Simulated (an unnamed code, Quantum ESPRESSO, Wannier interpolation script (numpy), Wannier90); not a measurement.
# Berry curvature and Hall response of free-standing triangular Ni monolayer, spacing 2.48 A, part 3 of 3

Aim: the intrinsic anomalous Hall and Nernst conductivities of free-standing triangular Ni monolayer, spacing 2.48 A, and how far they are converged.

Quantum ESPRESSO and Wannier90; PBE, plane waves, spinors with spin–orbit coupling; Wannier interpolation.

So far. Step 2 (SCF on spinors): The run ends ferromagnetic, in the typed pattern.

**9. Berry-phase sums**

Level of this step: Wannier interpolation of PBE plane-wave DFT on spinors with spin-orbit coupling, PseudoDojo norm-conserving fully relativistic potentials; rigid bands, intrinsic parts; majority spin along the axis (Wannier interpolation script (numpy)).

The Berry curvature peaks sharply where spin–orbit coupling splits states near the Fermi energy, so the sum is repeated on finer meshes, and a temperature smooths the occupation step.

A script takes Wannier90's subspace and gauge as they are, with no iterations of its own, and reads the exact spin matrices. Pairs of states closer than 0.02 eV are damped in the spin and orbital sums (the key broadening serves the optics alone). Meshes are rounded to multiples of the Wannier mesh, and the results are averaged over the point group, which imposes its zeros and equalities. The cell holds 14.0 Å along the normal, vacuum included. Logs give S/cm of that cell; tables and results give the sheet's conductance, and components with a current or field along the normal have no meaning. The axis is that of the majority spin, which the programs print as a positive magnetization.

The input, berry.in:

```
seed = w
model = wannier90
reduce_mesh = true
fermi_energy = -1.79195
temperature = 200
threads = 2
electrons = 10
moments = -0.000 0.000 0.817
meshes = 78 78 1  162 162 1  246 246 1
outer_window = -7.54 32.61
frozen_window = -7.54 1.21
broadening = 0.1
plane = -0.5 -0.5 -0.0  1 0 0  0 1 0
plane_points = 61
node_window = 0.2
node_mesh = 14
```

Started as:

```bash
$ python berry.py berry.in
```

The log of the run:

```text
Wannier interpolation of Berry-phase quantities

 bands 81, functions 18, k-points 36 (6 6 1), neighbours 8
 states in the outer window: 56 to 80; frozen: 10 to 14
 subspace: Omega_I = 12.2558 A^2 [...]; least singular value of the projections 2.65e-01; [...]; share on the trial orbitals 0.9647
 total spread 21.4206 A^2
   n      centre (A)                     spread (A^2)
   1    0.0000    0.0000    7.0000     1.8442
   2    0.0000    0.0000    7.0000     1.8653
   3    0.0000    0.0000    7.0000     2.2747
   4    0.0000    0.0000    7.0000     2.2968
   5    0.0000    0.0000    7.0000     2.0133
   6    0.0000    0.0000    7.0000     2.0359
[...]
sums are averaged over 24 operations of the point group (12 with time reversal)
 Fermi level of the model for 10 electrons at 200 K: -1.7698 eV (+22 meV from the typed one)
 model ready after 1 s

 anomalous Hall conductivity at the Fermi level (S/cm)
   mesh            T = 0: yz          zx          xy    |  T: yz          zx          xy       seconds   points summed
   78   78    1          0.0         0.0        40.0  |         0.0         0.0        78.3       1.5      6084
  162  162    1          0.0         0.0        40.5  |         0.0         0.0        67.6       0.7      2700
  246  246    1          0.0         0.0        28.1  |         0.0         0.0        67.3       1.4      5796
 mesh 78 78 1: spin Hall z:xy x:yz y:zx      75.1       1.3       2.4; orbital     616.8    -101.2    -185.6; Nernst   0.000   0.000  -0.931
 mesh 162 162 1: spin Hall z:xy x:yz y:zx      75.0       1.3       2.3; orbital     611.8    -101.2    -185.9; Nernst   0.000   0.000  -0.953
 mesh 246 246 1: spin Hall z:xy x:yz y:zx      75.5       1.3       2.3; orbital     611.3    -101.2    -184.9; Nernst   0.000   0.000  -0.937
 largest part removed by the averaging on the shifted mesh 78 78 1 (noise of model and mesh): ahc 0, shc 0, ohc 2

 at the Fermi level, T = 200 K: states below 10.000, density of states 2.034 /eV a cell
 anomalous Nernst conductivity yz zx xy (A/(m K)):     0.000     0.000    -0.937
 plasma energies xx yy zz (eV):    3.445    3.445    0.000
 spin moment of the model (muB):    0.000    0.000    0.824
 orbital moment about the atoms (muB):   0.0000   0.0000   0.0781
 spin Hall conductivity ((hbar/e) S/cm); rows current, columns field
   x         0.0        0.0        0.0
             0.0        0.0        1.3
             0.0       -2.3        0.0
   y         0.0        0.0       -1.3
             0.0        0.0        0.0
             2.3        0.0        0.0
   z         0.0       75.5        0.0
           -75.5        0.0        0.0
             0.0        0.0        0.0
 orbital (atom-centred) Hall conductivity ((hbar/e) S/cm); rows current, columns field
   x         0.0        0.0        0.0
             0.0        0.0     -101.2
             0.0      184.9        0.0
   y         0.0        0.0      101.2
             0.0        0.0        0.0
          -184.9        0.0        0.0
   z         0.0      611.3        0.0
          -611.3        0.0        0.0
             0.0        0.0        0.0
[...]
curvature map on 61 x 61 points: largest |Omega| x y z (A^2)        0.0        0.0      109.6

 touching points of neighbouring bands within 0.2 eV: 14 found (0 s; the search isn't exhaustive)
    k (fractional)              lower band  E-EF (eV)  Chern number
  -0.3475   0.0161   0.0000       11       0.133 line or unresolved
   0.0161  -0.3475   0.0000       11       0.133 line or unresolved
   0.3638  -0.4048   0.0000        9       0.081 line or unresolved
  -0.4048   0.3638   0.0000        9       0.081 line or unresolved
  -0.3457   0.3049   0.0000       11       0.130 line or unresolved
   0.3048  -0.3456   0.0000       11       0.130 line or unresolved
   0.4512  -0.0731   0.0000        9       0.020 line or unresolved
  -0.0731   0.4512   0.0000        9       0.020 line or unresolved
  -0.0785  -0.2606   0.0000       11       0.114 line or unresolved
  -0.2606  -0.0785   0.0000       11       0.114 line or unresolved
  -0.4790   0.0878   0.0000        9      -0.018 line or unresolved
   0.0878  -0.4790   0.0000        9      -0.018 line or unresolved
  -0.2007  -0.1272   0.0000       11       0.096 line or unresolved
  -0.1272  -0.2007   0.0000       11       0.096 line or unresolved

 done after 6 s
```

It took 5.9 s on 2 threads of Arm Neoverse V2, shared host; peak memory 0.2 GiB.

Counting electrons on the dense mesh moves the Fermi energy by +22 meV from the typed one; the mesh and smearing of the self-consistent run and the miss of the model all enter. All sums of the script use the moved value.

The model follows the run's bands within 1.5 eV of the Fermi energy to 42 meV r.m.s. and 309 meV at worst, inside the 50 and 400 meV that were set as limits.

On the meshes from coarse to fine the Hall conductance at 200 K reads 0.283, 0.244 and 0.243 e²/h. The last step changes it by under 1 %.

On the meshes from coarse to fine the spin Hall component z:xy at 200 K reads 0.271, 0.271 and 0.273 (hbar/e) e²/h. The last step changes it by under 1 %, so at the Fermi energy the sum has settled for this model.

T = 200 K, mesh [246, 246, 1]. The anomalous Hall conductivity, xy by shift of the Fermi energy, zero at the neutral filling:

shift of the Fermi energy (eV), anomalous Hall conductivity, xy (e²/h) and a bar from the least value:
```
    -1.50       0.63 ####################
    -1.35      -2.58 
    -1.20      -0.65 ############
    -1.05      -1.76 #####
    -0.95      -2.26 ##
    -0.80      -1.35 ########
    -0.65      -0.30 ##############
    -0.50      -0.22 ##############
    -0.35       0.43 ##################
    -0.20       0.37 ##################
    -0.05       0.16 #################
     0.00       0.24 #################
     0.05       0.93 ######################
     0.20       2.31 ##############################
     0.35       1.65 ##########################
     0.50       0.39 ##################
     0.65       0.23 #################
     0.80       0.15 #################
     0.95       0.12 #################
     1.05       0.11 ################
     1.20       0.09 ################
     1.35       0.07 ################
     1.50       0.06 ################
```

T = 200 K, mesh [246, 246, 1]. Spin Hall conductivity, z:xy against shift of the Fermi energy, zero at the neutral filling:

shift of the Fermi energy (eV), spin Hall conductivity, z:xy ((hbar/e) e²/h) and a bar:
```
    -1.50       0.47 ############
    -1.40       1.15 ##############################
    -1.30       0.44 ###########
    -1.20       0.48 ############
    -1.10       0.12 ###
    -1.00       0.01 
    -0.90       0.34 #########
    -0.80       0.90 #######################
    -0.65       0.68 #################
    -0.55       0.38 ##########
    -0.45       0.32 ########
    -0.35       0.49 ############
    -0.25       0.71 ##################
    -0.15       0.31 ########
    -0.05       0.30 ########
     0.00       0.27 #######
     0.05       0.14 ###
     0.15       0.42 ###########
     0.25       1.16 ##############################
     0.35       0.86 ######################
     0.45       0.31 ########
     0.55       0.22 #####
     0.65       0.17 ####
     0.80       0.12 ###
     0.90       0.11 ##
     1.00       0.10 ##
     1.10       0.09 ##
     1.20       0.08 ##
     1.30       0.08 ##
     1.40       0.07 #
     1.50       0.06 #
```

Sign(Ω) log10(1 + |Ω|/Å²), Ω along z of the filled states over k along [1.0, 0.0, 0.0] and k along [0.0, 1.0, 0.0].

Ten even steps from '_' (-1.24) to '@' (0.68), each cell a mean:
```
************************************************************
****##**********************##******************************
****##%%++++**##%%%%%%##**==**##****************************
******==__::++##%%%%%%##**==..::==**************************
********==++******************++==**************************
******####**************************%%##********************
******%%@@************++++************@@%%******************
******%%@@********++++++++++++++********%%@@****************
******##%%********++++==----====++++******##%%**************
******++++********++++--==**++==--++++********++++++********
****##**..++******++++====******++--==++********----####****
****####----********++==--++******====++++******++..**##****
********++++++********++++--==++**==--++++********++++******
**************%%##******++++====----==++++********%%##******
****************@@%%********++++++++++++++********@@%%******
******************%%@@************++++************@@%%******
********************##%%**************************####******
**************************==++******************++==********
**************************==::..==**##%%%%%%##++::__==******
****************************##**==**##%%%%%%##**++++%%##****
******************************##**********************##****
************************************************************
```
Columns: k along [1.0, 0.0, 0.0] from -0.5 to 0.5; rows upwards: k along [0.0, 1.0, 0.0] from -0.5 to 0.5.

**10. Size in conductance quanta**

The log gives 67.3 S/cm for a cell 14.00 Å high. A sheet's conductance is that value times the height: 67.3 S/cm × 14.00×10⁻⁸ cm = 0.942×10⁻⁵ S. One quantum is e²/h = 3.874×10⁻⁵ S, so the sheet carries 0.243 e²/h, whatever the vacuum.

**11. Results**

```
state                                                     : ferromagnetic
anomalous Hall conductivity at 200 K, σ_xy                : 0.243 e²/h
anomalous Nernst conductivity at 200 K                    : -1.3 nA/K, in doubt
spin Hall conductivity z:xy (spin:current,field) at 200 K : 0.273 (hbar/e) e²/h
Wannier functions                                         : 18, miss along the path 42 meV r.m.s. near the Fermi energy
```

At 200 K the intrinsic Hall conductivity of the sheet is 0.243 e²/h. The spin Hall conductivity z:xy is 0.273 (hbar/e) e²/h. Within ±1.0 eV this spin Hall component is largest in size, about 1.2, with the Fermi energy shifted by -0.75 eV; away from zero shift the mesh wasn't checked. In doubt: the Nernst value (on a common mesh the model from a second program gives -0.485 against -1.31 for one component). A shift of the Fermi energy by ±0.1 eV moves the largest component between 0.163 and 2.01 e²/h, so doping, disorder or another functional can change it much. The curve is so steep there that the model's miss of 42 meV alone stands for about 0.32 e²/h. The curvature on the map reaches about 110 Å². In the results only the spin Hall component with the spin along the moments is given; where spin–orbit splittings are small, it also hangs on the damping of close pairs (0.02 eV here). Only the intrinsic part is computed; wherever there are carriers, scattering adds side-jump and skew parts of either sign. The typed magnetic state was kept; it was not shown to be the lowest, and a real sample may order otherwise. The atoms were not relaxed.

[Logs and program files are shortened in this print: banners, set-up blocks, solver, clock and traceback lines can be left out without a mark of their own.]

[Logs are printed without paths, hosts, clocks, repeated set-up lines and the standing remarks that a program may print on its own settings, such as how far it seeks lower states.]

[Hosts, paths, dates, database ids (printed as entryN), source tags and the programs' standing remarks are cut or masked in the printed files.]

[Where a cell is said to come from a database of computed structures, the database is the Materials Project.]

[Lattice constants of own cells that a recipe calls measured were typed without a cited source.]

[This study's Quantum ESPRESSO runs used version 7.5.]
